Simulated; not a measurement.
## HfSi (model cell, started as rocksalt type): heat capacity C_V against temperature, fitted and tested on a withheld row

System: HfSi (model cell, started as rocksalt type), 1 Hf and 1 Si in the cell, space group Fm-3m. Cell as run: a = 3.787, b = 3.787, c = 3.787 Å, angles 60.0, 60.0, 60.0°, 2 atoms. From the study “HfSi (model cell, started as rocksalt type): from the cell to its phonons”.

Method: DFT PBE, scalar-relativistic, plane waves, PAW. Settings shared by all rows: cutoff 420 eV, 12×12×12 k-mesh, 4×4×4 q-mesh, Methfessel-Paxton occupations, smearing width 0.15 eV. Spin-orbit coupling is left out, which can matter for the heavy elements here. The starting cell was built on a prototype and not taken from a measurement, so the phase need not exist. These are harmonic frequencies at zero temperature: anharmonic shifts, linewidths and thermal expansion are left out.

Harmonic thermodynamic functions per atom, from the density of states. Interpolated from a 4×4×4 q mesh.

The table, with one value held back:

| temperature (K) | heat capacity C_V (J/mol-atom/K) |
| --- | --- |
| 0 | 0.00 |
| 50 | 6.61 |
| 100 | 12.83 |
| 200 | 19.80 |
| 300 | 22.34 |
| 400 | 23.40 |
| 500 | 23.94 |
| 600 | ? |
| 700 | 24.42 |
| 800 | 24.54 |
| 900 | 24.62 |
| 1000 | 24.68 |

**Question.** Fit the rows given and predict the heat capacity C_V at temperature = 600 K.

**Law.** At high temperature the harmonic heat capacity approaches 3R as C_V = 3R (1 − Θ²/20T² + b/T⁴), a parabola in 1/T², with Θ the second-moment Debye temperature. Only rows above 0.85 × 3R are used. In symbols, C_V = c0 + c1 w + c2 w², w = 10⁴/T², with heat capacity C_V in J/mol-atom/K.

**Fit.** Least squares on 7 rows gives c0 = 24.9402, c1 = -26.0701 and c2 = 23.9527.

| temperature (K) | w | computed | fit | computed − fit |
| --- | --- | --- | --- | --- |
| 300 | 0.11111 | 22.34 | 22.339 | 0.001 |
| 400 | 0.0625 | 23.40 | 23.404 | -0.004 |
| 500 | 0.04 | 23.94 | 23.936 | 0.004 |
| 700 | 0.020408 | 24.42 | 24.418 | 0.002 |
| 800 | 0.015625 | 24.54 | 24.539 | 0.001 |
| 900 | 0.012346 | 24.62 | 24.622 | -0.002 |
| 1000 | 0.01 | 24.68 | 24.682 | -0.002 |

The intercept, 24.94, stands against 3R = 24.94 J/(mol K). From the linear term, Θ = √(−20 × 10⁴ c1 / c0) = 457 K.

**Prediction.** At temperature = 600 K, w = 0.027778, so the law predicts 24.235 J/mol-atom/K. The computed value is 24.23 J/mol-atom/K, within one unit of its last digit of the prediction. The row lies between fitted rows, so this is an interpolation. The miss is of the size of the rounding of the printed values.

Measured cost: 6.1 min on 4 threads of Arm Neoverse V1, shared host (DFPT phonons, PBE, HfSi, 2 atoms, k-mesh 12×12×12, cutoff 420 eV, q-mesh 4×4×4).

[Hosts, paths, dates, database ids (printed as entryN), source tags and the programs' standing remarks are cut or masked in the printed files.]
